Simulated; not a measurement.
# Liquid Al2O3 at 2400 K (135 atoms): cheaper and dearer calculations compared, part 2 of 3

Aim: see how far forces, energy, pressure and gap of liquid Al2O3 at 2400 K (135 atoms) move when the settings change, and what each change costs. A setting counts as converged where the r.m.s. difference of forces stays under 1 % of the r.m.s. force.

Kohn-Sham DFT, PBE, PAW (set soft_2), plane waves.

The cell: 54 Al and 81 O. The network of bonds at the start is that of the classical potential that made the cell. Only the Γ point is sampled in the main run, in a cell whose shortest periodic width is 12 Å.

So far. Step 4 (Cutoff 500 eV): Forces differ from the reference by 0.88 meV/Å r.m.s., 0.035 % of their size, well within a tolerance of 1 %; the energy by -3.1 meV/atom. Step 5 (Dispersion D3(BJ)): Forces differ from the reference by 4.7 meV/Å r.m.s., 0.19 % of their size; the pressure by -2.5 GPa.

## 6. Functional PBE0

PBE0 mixes in a quarter of exact exchange at all ranges.

This step: Kohn-Sham DFT, PBE0, PAW (set soft_2), plane waves.

File input.yaml:

```yaml
crystal:
  lattice:
    - [11.6084, 0.0, 0.0]
    - [0.0, 11.6084, 0.0]
    - [0.0, 0.0, 11.6084]
  atoms:
    [... the 135 atom lines of step 2 ...]
kpoints:
  mp_grid: { grid: [1, 1, 1] }
hamiltonian:
  xc: pbe0
scf:
  occupations: { method: fermi_dirac, width: 0.207 }
output:
  forces: true
  stress: true
  populations: true
  dos:
    method: { smearing: { sigma: 0.08 } }
    de: 0.1
    projected: { site_lists: { Al: [Al], O: [O] } }
  eigenvalues: true
```

Launch:

```
$ dft run input.yaml --threads 8 --pin off --max-ram 15872MiB --backend cpu --events-out ev --progress --plain --runs-dir out
```

Numbers of over 12 decimals in the logs are rounded to 6 here.

What it wrote:

```text
Warning: output.stress: scf.convergence.dr2_threshold = 1e-7 eV (the SCF's general default) is looser than the 1.6e-9 eV advised for a printed stress (1e-10 eV for each atom of the cell: 135, of which 16 are counted). What an SCF threshold leaves in a stress goes as its square root, and in the free energy as the threshold itself, and one threshold admits the most on a small cell: [...]
Warning: output.stress: scf.exx.energy_threshold = 1e-6 eV is looser than the 1.6e-7 eV advised for a stress under a hybrid functional (1e-8 eV for each atom of the cell: 135, of which 16 are counted). Every SCF of the exchange loop can meet its threshold on dr2 while the loop round them stops early: [...]
[...]
Crystal: 135 atoms, lattice volume = 1564.289 Å³
Basis set: ecut = 420 eV, 30647 PW (Γ), exchange–correlation on 160×160×160 points (8 copies of the dense FFT grid, shifted against one another)
Bands: 478, of which v1, the nominal top of the filled ones, is band 324 counted from 1 (323 counted from 0)
Symmetry: 1 space group operations
[...]
k-points: 1
[...]
SCF iter   1: F=—  HF=-75106.668702 eV  |F-HF|=—  |Δ(HF+E_count)|=         —  Δρ=3.54e-3  dr2=2.68e-1  ethr=1.77e-3  ⟨swp⟩=17.0  Hψ=2786  notcnv=0
[...]
SCF iter  12: F=—  HF=-75106.676601 eV  |F-HF|=—  |Δ(HF+E_count)|=   9.23e-9  Δρ=4.09e-7  dr2=1.75e-9  ethr=4.27e-12  ⟨swp⟩=4.0  Hψ=892  notcnv=0
SCF iter  13: F=-75106.676601 eV  HF=-75106.676601 eV  |F-HF|=2.91e-11  |Δ(HF+E_count)|=   2.21e-9  Δρ=2.23e-7  dr2=5.94e-10  ethr=1.76e-12 (applied; sched 1.00e-12)  ⟨swp⟩=5.0  Hψ=811  notcnv=0
SCF 1 converged in 13 iterations: F = -75106.676601 eV  dr2 = 5.94e-10
[...]
Frozen-core exchange: fock
iter 1 solved again at ethr=1.24e-4 eV; its pass at ethr=1.00e-1 eV (dr2=8.05e-1 eV) is discarded
SCF iter   1: F=—  HF=-75134.025255 eV  |F-HF|=—  |Δ(HF+E_count)|=         —  Δρ=7.07e-3  dr2=9.17e-1  ethr=1.24e-4  ⟨swp⟩=6.0  Hψ=2516  notcnv=0
[...]
SCF iter   6: F=—  HF=-75134.062528 eV  |F-HF|=—  |Δ(HF+E_count)|=   9.63e-4  Δρ=2.27e-4  dr2=7.68e-4  ethr=5.71e-7  ⟨swp⟩=4.0  Hψ=996  notcnv=0
SCF iter   7: F=-75134.062311 eV  HF=-75134.062319 eV  |F-HF|=7.49e-6  |Δ(HF+E_count)|=   2.09e-4  Δρ=5.13e-5  dr2=4.62e-5  ethr=1.15e-7  ⟨swp⟩=3.0  Hψ=962  notcnv=0
SCF 2 stopped early in 7 iterations: F = -75134.062311 eV  dr2 = 4.62e-5
  Residual-converged pass: ⟨swp⟩=4.0  Hψ=1373  notcnv=0  max |occ|·‖R‖ = 4.0e-6 eV (tolerance 6.7e-6 eV)  dr2=4.61e-5  dr2_onsite=3.52e-6  max |Δocc| = 2.7e-11
[...]
hybrid outer 1: dexx = +3.989e-1 eV, tail = 4.17e-4 eV
Frozen-core exchange: fock
SCF iter   1: F=—  HF=-75134.060344 eV  |F-HF|=—  |Δ(HF+E_count)|=         —  Δρ=5.08e-5  dr2=3.37e-5  ethr=3.22e-7  ⟨swp⟩=20.0  Hψ=1677  notcnv=1
[...]
SCF iter   6: F=—  HF=-75134.060351 eV  |F-HF|=—  |Δ(HF+E_count)|=   2.32e-8  Δρ=9.42e-7  dr2=1.28e-8  ethr=1.45e-11  ⟨swp⟩=6.0  Hψ=1000  notcnv=0  defer=6
SCF iter   7: F=-75134.060351 eV  HF=-75134.060351 eV  |F-HF|=6.11e-10  |Δ(HF+E_count)|=   5.94e-9  Δρ=4.23e-7  dr2=1.26e-9  ethr=2.60e-12 (applied; sched 1.72e-12)  ⟨swp⟩=7.0  Hψ=1033  notcnv=0  defer=27
SCF 3 converged in 7 iterations: F = -75134.060351 eV  dr2 = 1.26e-9
[...]
hybrid outer 2: dexx = +8.424e-6 eV, tail = 7.40e-8 eV, Δε = 2.64e-3 eV (about 3.92e-5 eV left of the loop's levels), ΔF = 5.90e-3 eV/Å (tail 4.14e-4)
hybrid SCF converged: 2 outer / 14 inner (+13 warm-up), last move |dexx| = 8.42e-6 eV, tail = 7.40e-8 eV
Stability not checked: this state was not tested for a lower state beside it, because the functional holds exact exchange (a hybrid, or Hartree-Fock), whose exchange loop this test does not read (fock_operator; see scf.lower_state_search)
Free energy (F): -75134.060351 eV
Frozen-core exchange: fock
[...]
Internal energy: -75134.057558 eV  (E = F + TS)
E sigma→0 (E₀):  -75134.058955 eV
Entropy (-TS):   -0.002793 eV (-0.021 meV/atom)
Fermi energy:    6.055457 eV
[...]
Σ components = -75134.060351   (vs F -75134.060351, Δ=0.00e0)
--- Forces (eV/Å), atoms counted from 1 ---
  atom   1  Al     0.44636437     1.21549693    -5.01544145
  atom   2  Al    -2.33135317    -5.41246144     0.92704391
  atom   3  Al     3.34616740    -0.12192287     0.78701092
  atom   4  Al     1.36321561     2.42177572     4.14857125
[...]
atom 135  O      0.95908495     1.68755926    -0.09018895
  max |Σ_I F_I| component: 1.51e-4 eV/Å
--- Stress (GPa, compression-positive) ---
        3.826489       0.659376       0.976280
        0.659373       0.337362       1.869058
        0.976262       1.869054       1.084612
  P = ⅓ Tr σ = 1.7495 GPa (17.495 kbar)
--- Band table (eV) ---
[...]
--- Löwdin populations: 135 sites ---
  site symbol       q [e]
     0     Al      1.5694
     1     Al      1.5577
     2     Al      1.5733
[...]
134      O      6.8360
  spilling = 0.009228 (of n_electrons = 648.000000)
```

It took 2.5 min on 8 threads of Intel Xeon Platinum 8488C (Sapphire Rapids), shared host; peak memory 6.4 GiB.

The program notes that the exchange threshold is loose for the stress and the SCF threshold is loose for the stress.

Forces differ from the reference by 176 meV/Å r.m.s., 7.1 % of their size; the pressure by -5.6 GPa and the gap by +2.0 eV. It took 2.5 min and 27 cycles; the reference's time can't be set against it, since the two runs asked for unlike analyses.

## 7. K-mesh 2×2×2

Large cells are often run on few k-points; this run checks whether the reference had enough.

This step: Kohn-Sham DFT, PBE, PAW (set soft_2), plane waves.

input.yaml, the sections that differ from step 6:

```yaml
kpoints:
  mp_grid: { grid: [2, 2, 2] }
hamiltonian:
  xc: pbe
output:
  forces: true
  stress: true
  populations: true
  dos:
    method: { smearing: { sigma: 0.1 } }
    de: 0.1
    projected: { site_lists: { Al: [Al], O: [O] } }
  eigenvalues: true
# crystal, scf: as in step 6
```

What it wrote:

```text
[...]
Crystal: 135 atoms, lattice volume = 1564.289 Å³
Basis set: ecut = 420 eV, 30647 PW (Γ), exchange–correlation on 160×160×160 points (8 copies of the dense FFT grid, shifted against one another)
Bands: 478, of which v1, the nominal top of the filled ones, is band 324 counted from 1 (323 counted from 0)
Symmetry: 1 space group operations
[...]
k-points: 8
[...]
SCF iter   1: F=—  HF=-75106.836314 eV  |F-HF|=—  |Δ(HF+E_count)|=         —  Δρ=3.45e-3  dr2=2.62e-1  ethr=1.77e-3  ⟨swp⟩=5.1  Hψ=16317  notcnv=0  defer=453
[...]
SCF iter   9: F=—  HF=-75106.808106 eV  |F-HF|=—  |Δ(HF+E_count)|=   1.41e-6  Δρ=5.05e-6  dr2=3.75e-7  ethr=2.82e-10  ⟨swp⟩=2.0  Hψ=5277  notcnv=0  defer=453
SCF iter  10: F=-75106.808106 eV  HF=-75106.808106 eV  |F-HF|=1.07e-8  |Δ(HF+E_count)|=   7.12e-8  Δρ=2.13e-6  dr2=6.79e-8  ethr=1.54e-11  ⟨swp⟩=17.9  Hψ=21258  notcnv=0
SCF 1 converged in 10 iterations: F = -75106.808106 eV  dr2 = 6.79e-8
[...]
SCF converged after 10 iterations
Free energy (F): -75106.808106 eV
[...]
Internal energy: -75106.698674 eV  (E = F + TS)
E sigma→0 (E₀):  -75106.753390 eV
Entropy (-TS):   -0.109432 eV (-0.811 meV/atom)
Fermi energy:    6.593721 eV
[...]
Σ components = -75106.808106   (vs F -75106.808106, Δ=0.00e0)
--- Forces (eV/Å), atoms counted from 1 ---
  atom   1  Al     0.42464561     1.02021285    -4.45864900
  atom   2  Al    -2.37202801    -5.46194624     0.78150230
  atom   3  Al     3.36938682    -0.14090746     0.66851082
  atom   4  Al     1.01709136     2.56332715     4.15221947
[...]
atom 135  O      0.98288111     1.61242518     0.03734763
  max |Σ_I F_I| component: 1.03e-4 eV/Å
--- Stress (GPa, compression-positive) ---
        9.739484       0.701854       0.933052
        0.701851       5.849961       1.766546
        0.933038       1.766541       6.557396
  P = ⅓ Tr σ = 7.3823 GPa (73.823 kbar)
--- Band table (eV; the first three rows and the last of 8) ---
[...]
--- Löwdin populations: 135 sites ---
  site symbol       q [e]
     0     Al      1.6314
     1     Al      1.6116
     2     Al      1.6308
[...]
134      O      6.7868
  spilling = 0.008757 (of n_electrons = 648.000000)
```

The job ended after 1.8 min (8 threads; peak memory 12 GiB; 11 min of CPU time).

The program notes that it cut back its work space to fit the memory limit.

Forces differ from the reference by 11 meV/Å r.m.s., 0.44 % of their size, within a tolerance of 1 %; the energy by -0.95 meV/atom. It took 1.8 min and 10 cycles; the reference's time can't be set against it, since the two runs asked for unlike analyses.

## 8. Functional HSE06

HSE06 mixes in a quarter of exact exchange at short range, which counters self-interaction, at a higher cost.

This step: Kohn-Sham DFT, HSE06, PAW (set soft_2), plane waves.

Edit input.yaml of step 7 so:

```diff
@@ -8,5 +8,5 @@
 kpoints:
-  mp_grid: { grid: [2, 2, 2] }
+  mp_grid: { grid: [1, 1, 1] }
 hamiltonian:
-  xc: pbe
+  xc: hse06
 scf:
```

What it wrote:

```text
[...]
exact exchange: scf.exx.singularity resolves to wigner_seitz, which cuts the screened interaction at the faces of the exchange supercell's Wigner-Seitz cell, so that each pair interacts once, at the shortest of its separations (the periodic images that this leaves out come, [...]
[...]
Crystal: 135 atoms, lattice volume = 1564.289 Å³
Basis set: ecut = 420 eV, 30647 PW (Γ), exchange–correlation on 160×160×160 points (8 copies of the dense FFT grid, shifted against one another)
Bands: 478, of which v1, the nominal top of the filled ones, is band 324 counted from 1 (323 counted from 0)
Symmetry: 1 space group operations
[...]
k-points: 1
[...]
SCF iter   1: F=—  HF=-75106.575486 eV  |F-HF|=—  |Δ(HF+E_count)|=         —  Δρ=3.54e-3  dr2=2.67e-1  ethr=1.77e-3  ⟨swp⟩=17.0  Hψ=2789  notcnv=0
[...]
SCF iter  12: F=—  HF=-75106.583038 eV  |F-HF|=—  |Δ(HF+E_count)|=   9.36e-9  Δρ=4.11e-7  dr2=1.76e-9  ethr=4.29e-12  ⟨swp⟩=4.0  Hψ=894  notcnv=0
SCF iter  13: F=-75106.583038 eV  HF=-75106.583038 eV  |F-HF|=7.28e-11  |Δ(HF+E_count)|=   2.20e-9  Δρ=2.23e-7  dr2=5.91e-10  ethr=1.76e-12 (applied; sched 1.00e-12)  ⟨swp⟩=5.0  Hψ=810  notcnv=0
SCF 1 converged in 13 iterations: F = -75106.583038 eV  dr2 = 5.91e-10
[...]
Exchange kernel: α = 0.2500, screened, ω = 0.2079 Å⁻¹, Wigner–Seitz truncation, v(0) = 968.2574 eV·Å³, q-mesh 1×1×1, nearest image of the exchange supercell L = 11.61 Å, pair-density grid 60×60×60, without the augmentation charges, whose exchange is taken in its separable form (sized by the pseudopotential files, [...]
Frozen-core exchange: fock
[...]
SCF iter   1: F=—  HF=-75117.699923 eV  |F-HF|=—  |Δ(HF+E_count)|=         —  Δρ=7.44e-3  dr2=9.97e-1  ethr=1.34e-4  ⟨swp⟩=6.0  Hψ=2504  notcnv=0
[...]
SCF iter   6: F=—  HF=-75117.618539 eV  |F-HF|=—  |Δ(HF+E_count)|=   8.28e-4  Δρ=2.64e-4  dr2=1.31e-3  ethr=6.08e-7  ⟨swp⟩=4.0  Hψ=976  notcnv=0
SCF iter   7: F=-75117.618227 eV  HF=-75117.618253 eV  |F-HF|=2.65e-5  |Δ(HF+E_count)|=   2.86e-4  Δρ=5.50e-5  dr2=4.34e-5  ethr=1.63e-7  ⟨swp⟩=3.0  Hψ=915  notcnv=0
SCF 2 stopped early in 7 iterations: F = -75117.618227 eV  dr2 = 4.34e-5
[...]
hybrid outer 1: dexx = +2.936e-1 eV, tail = 3.57e-4 eV
[...]
Frozen-core exchange: fock
SCF iter   1: F=—  HF=-75117.615570 eV  |F-HF|=—  |Δ(HF+E_count)|=         —  Δρ=3.93e-5  dr2=1.57e-5  ethr=2.76e-7  ⟨swp⟩=20.0  Hψ=1719  notcnv=1
[...]
SCF iter   6: F=—  HF=-75117.615577 eV  |F-HF|=—  |Δ(HF+E_count)|=   1.56e-8  Δρ=1.06e-6  dr2=1.92e-8  ethr=1.04e-11  ⟨swp⟩=6.0  Hψ=1135  notcnv=0  defer=24
SCF iter   7: F=-75117.615577 eV  HF=-75117.615577 eV  |F-HF|=3.78e-10  |Δ(HF+E_count)|=   4.00e-9  Δρ=2.39e-7  dr2=6.73e-10  ethr=2.32e-12  ⟨swp⟩=5.0  Hψ=913  notcnv=0  defer=20
SCF 3 converged in 7 iterations: F = -75117.615577 eV  dr2 = 6.73e-10
[...]
Free energy (F): -75117.615577 eV
Frozen-core exchange: fock
[...]
Internal energy: -75117.602116 eV  (E = F + TS)
E sigma→0 (E₀):  -75117.608846 eV
Entropy (-TS):   -0.013461 eV (-0.100 meV/atom)
Fermi energy:    6.082996 eV
[...]
Σ components = -75117.615577   (vs F -75117.615577, Δ=0.00e0)
--- Forces (eV/Å), atoms counted from 1 ---
  atom   1  Al     0.44396206     1.21042843    -5.01902801
  atom   2  Al    -2.33237658    -5.41922615     0.93147031
  atom   3  Al     3.34299674    -0.12859363     0.79066104
  atom   4  Al     1.35472023     2.42470916     4.15896300
[...]
atom 135  O      0.95545215     1.68295793    -0.09298801
  max |Σ_I F_I| component: 7.98e-5 eV/Å
--- Stress (GPa, compression-positive) ---
        3.928888       0.662090       0.980590
        0.662088       0.421822       1.869074
        0.980581       1.869072       1.179975
  P = ⅓ Tr σ = 1.8436 GPa (18.436 kbar)
--- Band table (eV) ---
[...]
--- Löwdin populations: 135 sites ---
  site symbol       q [e]
     0     Al      1.5695
     1     Al      1.5574
     2     Al      1.5733
[...]
134      O      6.8349
  spilling = 0.009240 (of n_electrons = 648.000000)
```

Elapsed: 2.4 min, on 8 threads; peak memory 6.4 GiB; 18 min of CPU time.

Forces differ from the reference by 174 meV/Å r.m.s., 7.0 % of their size; the pressure by -5.5 GPa and the gap by +1.3 eV. It took 2.4 min and 27 cycles; the reference's time can't be set against it, since the two runs asked for unlike analyses.

Read from the output:

```
free energy                                      : -75117.6156 eV
free energy per atom                             : -556.4268 eV/atom
SCF cycles                                       : 27
pressure                                         : 1.844 GPa
r.m.s. force component                           : 2.502 eV/Å
longest force                                    : 11.04 eV/Å
Fermi energy                                     : 6.083 eV
gap (highest filled to lowest empty level) : 2.572 eV
spilling of the projection                       : 0.00924
```

Length of the force by element and coordination:

| element | coordination | atoms | mean length of the force (eV/Å) | spread | least | most |
| --- | --- | --- | --- | --- | --- | --- |
| Al | all | 54 | 4.27 | 2.03 | 1.09 | 10.0 |
| Al | 3 | 3 | 2.22 | 0.658 | 1.46 | 3.06 |
| Al | 4 | 29 | 4.42 | 1.78 | 1.87 | 7.97 |
| Al | 5 | 19 | 4.30 | 2.28 | 1.09 | 10.0 |
| Al | 6 | 3 | 4.70 | 2.30 | 1.58 | 7.06 |
| O | all | 81 | 3.51 | 2.02 | 0.450 | 11.0 |
| O | 2 | 15 | 3.59 | 2.59 | 0.450 | 10.8 |
| O | 3 | 57 | 3.55 | 1.95 | 0.742 | 11.0 |
| O | 4 | 8 | 3.18 | 1.30 | 1.74 | 6.00 |
| O | 5 | 1 | 2.95 | 0 | 2.95 | 2.95 |

Löwdin charges by element and coordination (they lack the spilled electrons, 0.044 e an atom on average):

| element | coordination | atoms | mean charge (e) | spread | least | most |
| --- | --- | --- | --- | --- | --- | --- |
| Al | all | 54 | 1.40 | 0.0403 | 1.31 | 1.49 |
| Al | 3 | 3 | 1.43 | 0.0302 | 1.39 | 1.47 |
| Al | 4 | 29 | 1.41 | 0.0387 | 1.34 | 1.49 |
| Al | 5 | 19 | 1.39 | 0.041 | 1.31 | 1.46 |
| Al | 6 | 3 | 1.41 | 0.0238 | 1.38 | 1.44 |
| O | all | 81 | -0.862 | 0.0309 | -0.930 | -0.793 |
| O | 2 | 15 | -0.890 | 0.0284 | -0.930 | -0.834 |
| O | 3 | 57 | -0.858 | 0.0271 | -0.906 | -0.800 |
| O | 4 | 8 | -0.850 | 0.0269 | -0.875 | -0.793 |
| O | 5 | 1 | -0.798 | 0 | -0.798 | -0.798 |

States in the cell by windows of 1 eV, zero at the Fermi level; the larger projections on atomic orbitals stand beside the total:

| from (eV) | to (eV) | total | O p | Al p | Al s |
| --- | --- | --- | --- | --- | --- |
| -18 | -11 | 0.0 | 0.0 | 0.0 | 0.0 |
| -11 | -10 | 8.8 | 6.8 | 0.6 | 1.1 |
| -10 | -9 | 28.2 | 21.5 | 2.1 | 3.8 |
| -9 | -8 | 43.2 | 33.7 | 4.2 | 4.1 |
| -8 | -7 | 59.2 | 47.3 | 7.3 | 3.0 |
| -7 | -6 | 71.9 | 60.3 | 7.8 | 1.9 |
| -6 | -5 | 78.3 | 69.2 | 6.0 | 1.1 |
| -5 | -4 | 78.3 | 71.7 | 4.0 | 0.7 |
| -4 | -3 | 72.5 | 68.1 | 2.3 | 0.4 |
| -3 | -2 | 41.3 | 39.1 | 1.0 | 0.2 |
| -2 | -1 | 4.5 | 4.2 | 0.1 | 0.0 |
| -1 | 1 | 0.0 | 0.0 | 0.0 | 0.0 |
| 1 | 2 | 2.0 | 0.2 | 0.2 | 1.1 |
| 2 | 3 | 6.5 | 1.3 | 2.1 | 2.0 |
| 3 | 4 | 14.8 | 2.8 | 5.9 | 3.8 |
| 4 | 5 | 21.5 | 3.5 | 9.0 | 5.4 |

Between -25 and -18 eV lie 162 more states.

The levels nearest the highest filled one (over half full), pooled over k-points and spins:

| level less the highest filled one (eV) | occupation |
| --- | --- |
| -0.977 | 2 |
| -0.970 | 2 |
| -0.923 | 2 |
| -0.786 | 2 |
| -0.521 | 2 |
| 0 | 2.00 |
| 2.57 | 0.004 |
| 3.66 | 0 |
| 4.01 | 0 |
| 4.09 | 0 |
| 4.31 | 0 |
| 4.52 | 0 |

## 9. What each setting buys

Differences are against the plane-wave reference (Kohn-Sham DFT, PBE, PAW (set soft_2), plane waves), whose r.m.s. force component is 2.48 eV/Å. Energies are set beside the reference only for runs with its functional, potentials and electron count. The program adds a Pulay correction for the finite basis to its stress, so pressure follows the cutoff otherwise than in a code without one. Times are for 8 threads of Intel Xeon Platinum 8488C (Sapphire Rapids), shared host. The reference's time includes grids, which some other runs skip.

| run | Δ force, r.m.s. (meV/Å) | share of r.m.s. force (%) | Δ energy (meV/atom) | Δ pressure (GPa) | Δ gap (eV) | cycles | time | host memory (GiB) |
| --- | --- | --- | --- | --- | --- | --- | --- | --- |
| reference | - | - | - | - | - | 10 | 11 s | 2.3 |
| cutoff 600 eV | 0.771 | 0.0311 | -3.46 | 0.0058 | 4.0e-4 | 10 | 16 s | 3.6 |
| cutoff 500 eV | 0.879 | 0.0355 | -3.05 | 0.015 | 5.0e-4 | 10 | 12 s | 2.9 |
| dispersion D3(BJ) | 4.70 | 0.190 | - | -2.47 | 0 | 10 | 9.9 s | 2.3 |
| functional PBE0 | 176 | 7.12 | - | -5.63 | 2.04 | 27 | 2.5 min | 6.4 |
| k-mesh 2×2×2 | 10.8 | 0.436 | -0.948 | 4.0e-4 | - | 10 | 1.8 min | 12 |
| functional HSE06 | 174 | 7.02 | - | -5.54 | 1.30 | 27 | 2.4 min | 6.4 |

(Part 2 of 3 ends here.)

[Logs are printed without paths, hosts, clocks, repeated set-up lines and the standing remarks that a program may print on its own settings, such as how far it seeks lower states.]

[Hosts, paths, dates, database ids (printed as entryN), source tags and the programs' standing remarks are cut or masked in the printed files.]
